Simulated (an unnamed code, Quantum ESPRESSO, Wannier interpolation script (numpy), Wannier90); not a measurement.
# 1T MoF2 monolayer: intrinsic spin Hall effect, part 2 of 2

Aim: the intrinsic spin Hall conductivity of 1T MoF2 monolayer and its change with filling.

Quantum ESPRESSO and Wannier90; PBE with U = 2 eV on Mo, plane waves, spinors with spin–orbit coupling; Wannier interpolation.

So far. Step 4 (The state with spin–orbit coupling): The largest moment falls to 0.10 μB, under the 0.15 μB that was set as the limit, so the next steps treat the state as non-magnetic and average over time reversal.

**8. Wannier90**

Level of this step: PBE+U plane-wave DFT on spinors with spin-orbit coupling, PseudoDojo norm-conserving fully relativistic potentials; Wannier functions (Wannier90).

The subspace is chosen for smoothness across the zone with the frozen states kept; with no localisation steps the functions are the projections of the trial orbitals on that subspace.

w.win

```
num_wann = 28
num_bands = 94
exclude_bands = 1-8
dis_win_max = 28.83
dis_froz_max = 2.86
dis_num_iter = 100
dis_conv_tol = 1e-7
dis_mix_ratio = 0.8
num_iter = 0
conv_tol = 1e-6
conv_window = 4
num_print_cycles = 50
guiding_centres = true
spinors = true
spn_formatted = true
write_u_matrices = true
begin projections
f=-0.000000,-0.000000,0.500000:s;d
f=0.333333,0.666667,0.595515:s;p
f=0.666667,0.333333,0.404485:s;p
end projections
begin unit_cell_cart
ang
 2.79334653 -0.00000000 -0.00000000
 -1.39667326 2.41910905 0.00000000
 -0.00000000 0.00000000 15.43000000
end unit_cell_cart
begin atoms_frac
Mo -0.00000000 -0.00000000 0.50000000
F 0.33333333 0.66666667 0.59551546
F 0.66666667 0.33333333 0.40448454
end atoms_frac
mp_grid = 6 6 1
begin kpoints
 0.0000000000 0.0000000000 0.0000000000
 0.0000000000 0.1666666667 0.0000000000
 0.0000000000 0.3333333333 0.0000000000
 ... (the rest of the uniform mesh)
end kpoints
```

Run with:

```bash
$ OMP_NUM_THREADS=1 mpirun -n 4 wannier90.x w > wannier90.out
```

The program printed:

```text
[excerpt: banners, tables of k-points and intermediate centres left out]
                                    SYSTEM
                                    ------
                              Lattice Vectors (Ang)
                    a_1     2.793347  -0.000000  -0.000000
                    a_2    -1.396673   2.419109   0.000000
                    a_3    -0.000000   0.000000  15.430000
                   Unit Cell Volume:     104.26683  (Ang^3)
                        Reciprocal-Space Vectors (Ang^-1)
                    b_1     2.249340   1.298657   0.000000
                    b_2     0.000000   2.597314   0.000000
                    b_3     0.000000   0.000000   0.407206
 *----------------------------------------------------------------------------*
 |   Site       Fractional Coordinate          Cartesian Coordinate (Ang)     |
 +----------------------------------------------------------------------------+
 | mo   1   0.00000   0.00000   0.50000   |    0.00000   0.00000   7.71500    |
 | f    1   0.33333   0.66667   0.59552   |   -0.00000   1.61274   9.18880    |
 | f    2   0.66667   0.33333   0.40448   |    1.39667   0.80637   6.24120    |
 *----------------------------------------------------------------------------*
                                ------------
                                K-POINT GRID
                                ------------
             Grid size =  6 x  6 x  1      Total points =   36
 *---------------------------------- MAIN ------------------------------------*
 |  Number of Wannier Functions               :                28             |
 |  Number of Objective Wannier Functions     :                28             |
[... cut ...]
 | Iter  Delta Spread     RMS Gradient      Spread (Ang^2)  |<-- CONV
 +--------------------------------------------------------------------+<-- CONV
 Initial State
      0     0.236E+02     0.0000000000       23.6303603197  <-- CONV
 Final State
  WF centre and spread    1  ( -0.000001, -0.000001,  7.715000 )     2.42033134
  WF centre and spread    2  ( -0.000001,  0.000003,  7.715000 )     2.37844146
  WF centre and spread    3  ( -0.000000, -0.000000,  7.715000 )     1.13086691
  WF centre and spread    4  ( -0.000000,  0.000000,  7.715000 )     1.13717866
  WF centre and spread    5  ( -0.000000,  0.000000,  7.715000 )     1.03567357
  WF centre and spread    6  ( -0.000000, -0.000000,  7.715000 )     1.03398804
  WF centre and spread    7  (  0.000000, -0.000000,  7.715000 )     1.03567211
  WF centre and spread    8  (  0.000000,  0.000000,  7.715000 )     1.03398656
  WF centre and spread    9  ( -0.000000, -0.000000,  7.715000 )     1.11801347
  WF centre and spread   10  ( -0.000000,  0.000000,  7.715000 )     1.12016517
  WF centre and spread   11  ( -0.000000, -0.000000,  7.715000 )     1.11801386
  WF centre and spread   12  ( -0.000000,  0.000000,  7.715000 )     1.12016554
  WF centre and spread   13  ( -0.000012,  1.612747,  9.168290 )     0.43591562
  WF centre and spread   14  ( -0.000012,  1.612746,  9.168368 )     0.43273787
  WF centre and spread   15  ( -0.000000,  1.612740,  9.167341 )     0.52673309
  WF centre and spread   16  ( -0.000000,  1.612740,  9.167379 )     0.52549884
  WF centre and spread   17  (  0.000011,  1.613569,  9.167618 )     0.51362663
  WF centre and spread   18  (  0.000011,  1.613422,  9.168152 )     0.51289723
  WF centre and spread   19  ( -0.000000,  1.611902,  9.167618 )     0.51362591
  WF centre and spread   20  ( -0.000000,  1.612049,  9.168152 )     0.51289657
  WF centre and spread   21  (  1.396686,  0.806363,  6.261710 )     0.43591564
  WF centre and spread   22  (  1.396686,  0.806363,  6.261632 )     0.43273787
  WF centre and spread   23  (  1.396674,  0.806369,  6.262659 )     0.52673312
  WF centre and spread   24  (  1.396674,  0.806369,  6.262621 )     0.52549885
  WF centre and spread   25  (  1.396662,  0.805540,  6.262382 )     0.51362663
  WF centre and spread   26  (  1.396662,  0.805687,  6.261848 )     0.51289726
  WF centre and spread   27  (  1.396674,  0.807207,  6.262382 )     0.51362592
  WF centre and spread   28  (  1.396674,  0.807060,  6.261848 )     0.51289659
  Sum of centres and spreads ( 11.173384, 19.352875,216.020000 )    23.63036035
         Spreads (Ang^2)       Omega I      =    19.637260159
        ================       Omega D      =     0.000682834
                               Omega OD     =     3.992417328
    Final Spread (Ang^2)       Omega Total  =    23.630360320
 Writing checkpoint file w.chk... done
 *---------------------------------------------------------------------------*
 |                               PLOTTING                                    |
 *---------------------------------------------------------------------------*
 All done: wannier90 exiting
```

This step gave:

* gauge-invariant spread: 19.64 Å²
* diagonal spread: 6.83e-4 Å²
* off-diagonal spread: 3.992 Å²
* total spread: 23.63 Å²

**9. Check of the interpolation**

Before any sum the model is held against the path.

w.win

```
(the same file with)
geninterp = true
```

Run with:

```bash
$ OMP_NUM_THREADS=1 postw90.x w > geninterp.out
```

The program printed:

```text
[excerpt: banners, tables of k-points and intermediate centres left out]
                                    SYSTEM
                                    ------
                              Lattice Vectors (Ang)
                    a_1     2.793347  -0.000000  -0.000000
                    a_2    -1.396673   2.419109   0.000000
                    a_3    -0.000000   0.000000  15.430000
                   Unit Cell Volume:     104.26683  (Ang^3)
                        Reciprocal-Space Vectors (Ang^-1)
                    b_1     2.249340   1.298657   0.000000
                    b_2     0.000000   2.597314   0.000000
                    b_3     0.000000   0.000000   0.407206
 *----------------------------------------------------------------------------*
 |   Site       Fractional Coordinate          Cartesian Coordinate (Ang)     |
 +----------------------------------------------------------------------------+
 | mo   1   0.00000   0.00000   0.50000   |    0.00000   0.00000   7.71500    |
 | f    1   0.33333   0.66667   0.59552   |   -0.00000   1.61274   9.18880    |
 | f    2   0.66667   0.33333   0.40448   |    1.39667   0.80637   6.24120    |
 *----------------------------------------------------------------------------*
 *-------------------------------- POSTW90 -----------------------------------*
 |  Number of Wannier Functions               :                28             |
 |  Number of electrons per state             :                 1             |
 |  Scissor shift applied to conduction bands :             0.000             |
 |  Number of valence bands                   :       not defined             |
 |  Fermi energy (eV)                         :             0.000             |
 |  Output verbosity (1=low, 5=high)          :                 1             |
[... cut ...]
 *----------------------------------------------------------------------------*
 *----------------------------------------------------------------------------*
 *------------------------Generic Band Interpolation--------------------------*
 |  Compute Properties at given k-points      :                 T             |
 |  Calculate band gradients                  :                 F             |
 |  Write data into a single file             :                 T             |
 *----------------------------------------------------------------------------*
 *---------------------------------- K-MESH ----------------------------------*
 +----------------------------------------------------------------------------+
 |                    Distance to Nearest-Neighbour Shells                    |
 |                    ------------------------------------                    |
 |          Shell             Distance (Ang^-1)          Multiplicity         |
 |          -----             -----------------          ------------         |
 +----------------------------------------------------------------------------+
 | The b-vectors are chosen automatically                                     |
 | The following shells are used:                       1,  2                 |
 +----------------------------------------------------------------------------+
 |                        Shell   # Nearest-Neighbours                        |
 |                        -----   --------------------                        |
 |                          1               2                                 |
 |                          2               6                                 |
 +----------------------------------------------------------------------------+
 | Completeness relation is fully satisfied [Eq. (B1), PRB 56, 12847 (1997)]  |
 +----------------------------------------------------------------------------+
 |                  b_k Vectors (Ang^-1) and Weights (Ang^2)                  |
 |                  ----------------------------------------                  |
 |            No.         b_k(x)      b_k(y)      b_k(z)        w_b           |
 |            ---        --------------------------------     --------        |
 +----------------------------------------------------------------------------+
 |                           b_k Directions (Ang^-1)                          |
 |                           -----------------------                          |
 |            No.           x           y           z                         |
 |            ---        --------------------------------                     |
 +----------------------------------------------------------------------------+
 Reading restart information from file w.chk :
 written on   at 21:52:51 ... done
 *---------------------------------------------------------------------------*
 |                      Generic Band Interpolation routines                  |
 *---------------------------------------------------------------------------*
 |                                All done.                                  |
 *---------------------------------------------------------------------------*
 *===========================================================================*
 *===========================================================================*
 All done: postw90 exiting
```

Wannier model against the run's bands. Electronic bands along the path, in eV, zero at the Fermi level; # counts the bands kept:

```csv
point,#5,#6,#7,#8,#9,#10,#11,#12
Γ,-3.28,-3.00,-1.53,-1.39,-1.35,-1.21,1.86,1.91
halfway,-3.25,-3.04,-1.43,-1.20,0.03,0.17,1.51,1.58
M,-4.13,-3.95,1.19,1.43,1.70,1.76,1.82,1.90
halfway,-3.17,-3.01,0.60,0.72,0.98,1.30,1.94,2.01
K,-1.38,-1.28,-1.25,-1.16,0.48,0.89,2.31,2.33
halfway,-2.46,-2.37,-2.28,-2.02,0.83,1.02,1.71,1.77
Γ,-3.28,-3.00,-1.53,-1.39,-1.35,-1.21,1.86,1.91
```

The same for DFT:

```
point     #5     #6     #7     #8     #9    #10   #11   #12
    Γ  -3.28  -3.00  -1.53  -1.39  -1.35  -1.21  1.86  1.91
    M  -4.13  -3.95   1.19   1.43   1.70   1.76  1.82  1.90
    K  -1.38  -1.28  -1.25  -1.16   0.48   0.89  2.17  2.20
    Γ  -3.28  -3.00  -1.53  -1.39  -1.35  -1.21  1.86  1.91
```

Read from the output:

```
miss along the path near the Fermi energy, r.m.s.  : 0.0567 eV
miss along the path near the Fermi energy, largest : 0.1948 eV
```

**10. Interpolation on dense meshes**

The spin Berry curvature peaks sharply where spin–orbit coupling splits states near the Fermi energy, so the sum is repeated on finer meshes, and a temperature smooths the occupation step.

A script takes Wannier90's subspace and gauge as they are, with no iterations of its own, and reads the exact spin matrices. Pairs of states closer than 0.02 eV are damped in the spin and orbital sums (the key broadening serves the optics alone). Meshes are rounded to multiples of the Wannier mesh, and the results are averaged over the point group, which imposes its zeros and equalities. The cell holds 15.4 Å along the normal, vacuum included. Logs give S/cm of that cell; tables and results give the sheet's conductance, and components with a current or field along the normal have no meaning. The axis is that of the majority spin, which the programs print as a positive magnetization.

berry.in

```
seed = w
model = wannier90
reduce_mesh = true
fermi_energy = 0.82865
temperature = 100
threads = 4
electrons = 20
meshes = 66 66 1  144 144 1  216 216 1
outer_window = -25.24 28.83
frozen_window = -25.24 2.86
broadening = 0.2
```

Run with:

```bash
$ python berry.py berry.in
```

The program printed:

```text
Wannier interpolation of Berry-phase quantities

 bands 94, functions 28, k-points 36 (6 6 1), neighbours 8
 states in the outer window: 70 to 92; frozen: 22 to 24
 subspace: Omega_I = 19.6373 A^2 [...]; least singular value of the projections 1.85e-01; [...]; share on the trial orbitals 0.9719
 total spread 23.6304 A^2
   n      centre (A)                     spread (A^2)
   1    0.0000    0.0000    7.7150     2.4203
   2    0.0000    0.0000    7.7150     2.3784
   3    0.0000    0.0000    7.7150     1.1309
   4    0.0000    0.0000    7.7150     1.1372
   5    0.0000    0.0000    7.7150     1.0357
   6    0.0000    0.0000    7.7150     1.0340
[...]
sums are averaged over 24 operations of the point group (12 with time reversal)
 Fermi level of the model for 20 electrons at 100 K: 1.0781 eV (+249 meV from the typed one)
 model ready after 2 s

 anomalous Hall conductivity at the Fermi level (S/cm)
   mesh            T = 0: yz          zx          xy    |  T: yz          zx          xy       seconds   points summed
   66   66    1          0.0         0.0         0.0  |         0.0         0.0         0.0       1.8      4356
  144  144    1          0.0         0.0         0.0  |         0.0         0.0         0.0       1.0      2196
  216  216    1          0.0         0.0         0.0  |         0.0         0.0         0.0       1.9      4572
 mesh 66 66 1: spin Hall z:xy x:yz y:zx      17.1       0.7      -4.8; orbital     948.6    -129.6    -249.4; Nernst   0.000   0.000   0.000
 mesh 144 144 1: spin Hall z:xy x:yz y:zx      16.9       0.6      -4.8; orbital     953.8    -129.5    -250.3; Nernst   0.000   0.000   0.000
 mesh 216 216 1: spin Hall z:xy x:yz y:zx      17.1       0.7      -4.8; orbital     952.3    -129.6    -250.0; Nernst   0.000   0.000   0.000
 largest part removed by the averaging on the shifted mesh 66 66 1 (noise of model and mesh): ahc 9, shc 4, ohc 5

 at the Fermi level, T = 100 K: states below 20.003, density of states 0.659 /eV a cell
[...]
plasma energies xx yy zz (eV):    4.770    4.770    0.000
[...]
spin Hall conductivity ((hbar/e) S/cm); rows current, columns field
   x        -7.6        0.0        0.0
             0.0        7.6        0.7
             0.0        4.8        0.0
   y         0.0        7.6       -0.7
             7.6        0.0        0.0
            -4.8        0.0        0.0
   z         0.0       17.1        0.0
           -17.1        0.0        0.0
             0.0        0.0        0.0
 orbital (atom-centred) Hall conductivity ((hbar/e) S/cm); rows current, columns field
   x       200.0        0.0        0.0
             0.0     -200.0     -129.6
             0.0      250.0        0.0
   y         0.0     -200.0      129.6
          -200.0        0.0        0.0
          -250.0        0.0        0.0
   z         0.0      952.3        0.0
          -952.3        0.0        0.0
             0.0        0.0        0.0
[...]
done after 6 s
```

It took 6.9 s on 4 threads; peak memory 0.25 GiB; 21 s of CPU time.

The model misses the run's bands near the Fermi energy by more than 50 meV r.m.s. or 400 meV, so its sums are not taken as properties.

Numbers from this step:

* least singular value of the projections: 0.1848
* miss along the path near the Fermi energy, r.m.s.: 0.0567 eV
* miss along the path near the Fermi energy, largest: 0.1948 eV

**11. Results**

```json
{
  "Hall conductivities": "none obtained"
}
```

**Reading.** No Hall value is taken from this chain: the model missed its limits, as told above.

[Logs and program files are shortened in this print: banners, set-up blocks, solver, clock and traceback lines can be left out without a mark of their own.]

[Logs are printed without paths, hosts, clocks, repeated set-up lines and the standing remarks that a program may print on its own settings, such as how far it seeks lower states.]

[Hosts, paths, dates, database ids (printed as entryN), source tags and the programs' standing remarks are cut or masked in the printed files.]

[Where a cell is said to come from a database of computed structures, the database is the Materials Project.]

[Lattice constants of own cells that a recipe calls measured were typed without a cited source.]

[This study's Quantum ESPRESSO runs used version 7.5.]
